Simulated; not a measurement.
# Fe(100) / 1 layer Ag(100) / Fe(100): resistance against film thickness, part 2 of 2

Wanted: interface resistance and thickness dependence for Fe(100) / 1 layer Ag(100) / Fe(100).

unnamed code; plane-wave DFT, PBEsol, PAW files, collinear spin; ballistic transport by layer matching (Landauer), zero bias; PAW set soft_1.

So far. Step 5 (With 7 layers, k-mesh 13×13×1, film layers 7): The conductance of the junction is 4.4e14 S/m², 1.4 % under the 4.5e14 S/m² of the last finished run, within the error estimates, leads' steps apart, of 6.4 and 6.2 %.

### 6. With 9 layers, k-mesh 13×13×1, film layers 9

The stack now holds 9 film layers; the k-mesh follows the cell, and the energies span -0.27 to 0.27 eV.

System of this step: Fe(100) / 9 layers Ag(100) / Fe(100). The cell holds 22 atoms: 13 Fe and 9 Ag. Cell: a = 2.866 Å, b = 2.866 Å, c = 37.315 Å, α = 90.0°, β = 90.0°, γ = 90.0°. It derives from Fe and Ag. Regions: lead, 13 atoms (13 Fe); films, 9 atoms (9 Ag). The structure is stacked along c, and the current runs across the ab planes.

The input, input.yaml:

```yaml
crystal:
  lattice:
    - [2.8665, 0.0, 0.0]
    - [0.0, 2.8665, 0.0]
    - [0.0, 0.0, 37.314857259]
  atoms:
    - { symbol: Fe, position: [0.0, 0.0, 0.0192048169], spin: 3.0 }
    - { symbol: Fe, position: [0.5, 0.5, 0.0576144506], spin: 3.0 }
    - { symbol: Fe, position: [0.0, 0.0, 0.0960240843], spin: 3.0 }
    - { symbol: Fe, position: [0.5, 0.5, 0.1344337181], spin: 3.0 }
    - { symbol: Fe, position: [0.0, 0.0, 0.1728433518], spin: 3.0 }
    - { symbol: Fe, position: [0.5, 0.5, 0.2112529855], spin: 3.0 }
    - { symbol: Ag, position: [0.0, 0.0, 0.2582730669] }
    - { symbol: Ag, position: [0.5, 0.5, 0.313903596] }
    - { symbol: Ag, position: [0.0, 0.0, 0.369534125] }
    - { symbol: Ag, position: [0.5, 0.5, 0.4251646541] }
    - { symbol: Ag, position: [0.0, 0.0, 0.4807951831] }
    - { symbol: Ag, position: [0.5, 0.5, 0.5364257122] }
    - { symbol: Ag, position: [0.0, 0.0, 0.5920562412] }
    - { symbol: Ag, position: [0.5, 0.5, 0.6476867703] }
    - { symbol: Ag, position: [0.0, 0.0, 0.7033172994] }
    - { symbol: Fe, position: [0.5, 0.5, 0.7503373808], spin: 3.0 }
    - { symbol: Fe, position: [0.0, 0.0, 0.7887470145], spin: 3.0 }
    - { symbol: Fe, position: [0.5, 0.5, 0.8271566482], spin: 3.0 }
    - { symbol: Fe, position: [0.0, 0.0, 0.8655662819], spin: 3.0 }
    - { symbol: Fe, position: [0.5, 0.5, 0.9039759157], spin: 3.0 }
    - { symbol: Fe, position: [0.0, 0.0, 0.9423855494], spin: 3.0 }
    - { symbol: Fe, position: [0.5, 0.5, 0.9807951831], spin: 3.0 }
magnetization:
  spin_polarized: true
kpoints:
  mp_grid: { grid: [13, 13, 1] }
hamiltonian:
  xc: pbesol
  pseudopotentials: { kind: paw, paw: { folder: soft_1 }, xc_functional: pbe }
scf:
  occupations: { method: fermi_dirac, width: 0.1 }
output:
  transmission:
    leads: [[0, 1]]
    kmesh: [26, 26]
    e_range: [-0.27, 0.27]
    de: 0.036
  write_potential: true
  write_density: true
  volumetric_format: npy
```

The run is started by

```
$ dft run input.yaml --threads 4 --pin off --max-ram 8192MiB --backend cpu --events-out ev --progress --plain --runs-dir out
```

Wall time 9.7 min (4 threads of Arm Neoverse V1, shared host); peak memory 3.7 GiB.

This step gave:

- free energy: -125534.3221 eV
- energy at zero smearing: -125534.0508 eV
- Fermi energy: 17.35 eV
- magnetization: 30.59 μB
- absolute magnetization: 32.03 μB
- step of the lead's potential: 5.5 meV
- estimated errors of the lead's conductance: 0, 2.9, 1.4 % (band edges, k-mesh, distance from neutral)
- lead conductance per cell: 1.439 G₀
- conductance of the junction: 4.44e14 S/m²
- junction conductance per cell: 0.4707 G₀
- estimated errors of the junction's conductance: 0.1, 0.1, 7.6, 2.4, 0 % (energy step, band edges, k-mesh, leads' steps, distance from neutral)
- area resistance that the stack adds (contact term taken off, spin by spin): 1.385 fΩ m²

Per spin. The transmission, zone mean by energy, zero at the Fermi level:

```tsv
energy (eV)	T up	T down
-0.270	0.704	0.256
-0.234	0.689	0.228
-0.198	0.701	0.204
-0.162	0.723	0.170
-0.126	0.727	0.144
-0.090	0.771	0.132
-0.054	0.801	0.138
-0.018	0.805	0.141
0.018	0.821	0.117
0.054	0.825	0.115
0.090	0.829	0.117
0.126	0.836	0.0991
0.162	0.837	0.0972
0.198	0.827	0.137
0.234	0.836	0.132
0.270	0.834	0.133
```

The conductance of the junction is 4.4e14 S/m², 0.84 % over the 4.4e14 S/m² of the last finished run, within the error estimates, leads' steps apart, of 6.2 and 7.6 %.

### 7. The ladder

Times are for 4 threads of Arm Neoverse V1, shared host. The series side by side:

```tsv
no.	film layers	area resistance that the stack adds (contact term taken off, spin by spin) (fΩ m²)	conductance of the junction (S/m²)	time	memory (GiB)
1	1	1.094	5.35e14	12 min	2.4
2	3	1.326	4.65e14	6.1 min	2.0
3	5	1.374	4.46e14	6.8 min	2.5
4	7	1.400	4.40e14	8.1 min	3.1
5	9	1.385	4.44e14	9.7 min	3.7
```

### 8. With 3 layers

The same run once more with an input made wrong on purpose.

This step: plane-wave DFT, PBEsol, PAW files, collinear spin; ballistic transport by layer matching (Landauer), zero bias; changed: magnetization = {"spin_polarized": true, "spin_orbit": true}, hamiltonian.pseudopotentials = {"kind": "nc"}, scf.max_iter = 60.

System of this step: Fe(100) / 3 layers Ag(100) / Fe(100). The cell holds 16 atoms: 13 Fe and 3 Ag. Cell: a = 2.866 Å, b = 2.866 Å, c = 24.860 Å, α = 90.0°, β = 90.0°, γ = 90.0°. It derives from Fe and Ag. Regions: lead, 13 atoms (13 Fe); films, 3 atoms (3 Ag). The structure is stacked along c, and the current runs across the ab planes.

The input, input.yaml:

```yaml
crystal:
  lattice:
    - [2.8665, 0.0, 0.0]
    - [0.0, 2.8665, 0.0]
    - [0.0, 0.0, 24.859785753]
  atoms:
    - { symbol: Fe, position: [0.0, 0.0, 0.0288266764], spin: 3.0 }
    - { symbol: Fe, position: [0.5, 0.5, 0.0864800293], spin: 3.0 }
    - { symbol: Fe, position: [0.0, 0.0, 0.1441333821], spin: 3.0 }
    - { symbol: Fe, position: [0.5, 0.5, 0.201786735], spin: 3.0 }
    - { symbol: Fe, position: [0.0, 0.0, 0.2594400879], spin: 3.0 }
    - { symbol: Fe, position: [0.5, 0.5, 0.3170934407], spin: 3.0 }
    - { symbol: Ag, position: [0.0, 0.0, 0.387671186] }
    - { symbol: Ag, position: [0.5, 0.5, 0.4711733236] }
    - { symbol: Ag, position: [0.0, 0.0, 0.5546754612] }
    - { symbol: Fe, position: [0.5, 0.5, 0.6252532064], spin: 3.0 }
    - { symbol: Fe, position: [0.0, 0.0, 0.6829065593], spin: 3.0 }
    - { symbol: Fe, position: [0.5, 0.5, 0.7405599121], spin: 3.0 }
    - { symbol: Fe, position: [0.0, 0.0, 0.798213265], spin: 3.0 }
    - { symbol: Fe, position: [0.5, 0.5, 0.8558666179], spin: 3.0 }
    - { symbol: Fe, position: [0.0, 0.0, 0.9135199707], spin: 3.0 }
    - { symbol: Fe, position: [0.5, 0.5, 0.9711733236], spin: 3.0 }
magnetization:
  spin_polarized: true
  spin_orbit: true
kpoints:
  mp_grid: { grid: [13, 13, 1] }
hamiltonian:
  xc: pbesol
  pseudopotentials: { kind: nc }
scf:
  occupations: { method: fermi_dirac, width: 0.1 }
  max_iter: 60
output:
  transmission:
    leads: [[0, 1]]
    kmesh: [26, 26]
    e_range: [-0.27, 0.27]
    de: 0.036
  write_potential: true
  write_density: true
  volumetric_format: npy
```

Wall time 0.02 s (4 threads); peak memory 0.032 GiB.

The input was rejected at the start.

The program's message: “Error: 2 input errors — fix all and re-run”

The change that led to it: magnetization and hamiltonian.pseudopotentials = {"kind": "nc"}.

### 9. Summary of results

| Property | Result |
| --- | --- |
| area resistance, 1 layer | 1.09 fΩ m² |
| area resistance, 3 layers | 1.33 fΩ m² |
| area resistance, 5 layers | 1.37 fΩ m² |
| area resistance, 7 layers | 1.40 fΩ m² |
| area resistance, 9 layers | 1.39 fΩ m² |

In words: The stack adds 1.1 fΩ m² with 1 layer and 1.4 fΩ m² with 9. From 3 layers on no step exceeds the two runs' error estimates together, as expected where only the two interfaces scatter; half the mean, 0.69 fΩ m², is a rough coherent figure for one interface. Atoms sit on ideal sites and aren't relaxed. One magnetic start was tried, and the two spins conduct in parallel without mixing. The program's estimate of the error from the leads' steps alone runs to 104 %, although the steps are small; only longer leads would test it. Ag(100) is compressed by 0.79 % in plane to fit Fe(100).

[Logs are printed without paths, hosts, clocks, repeated set-up lines and the standing remarks that a program may print on its own settings, such as how far it seeks lower states.]

[Hosts, paths, dates, database ids (printed as entryN), source tags and the programs' standing remarks are cut or masked in the printed files.]
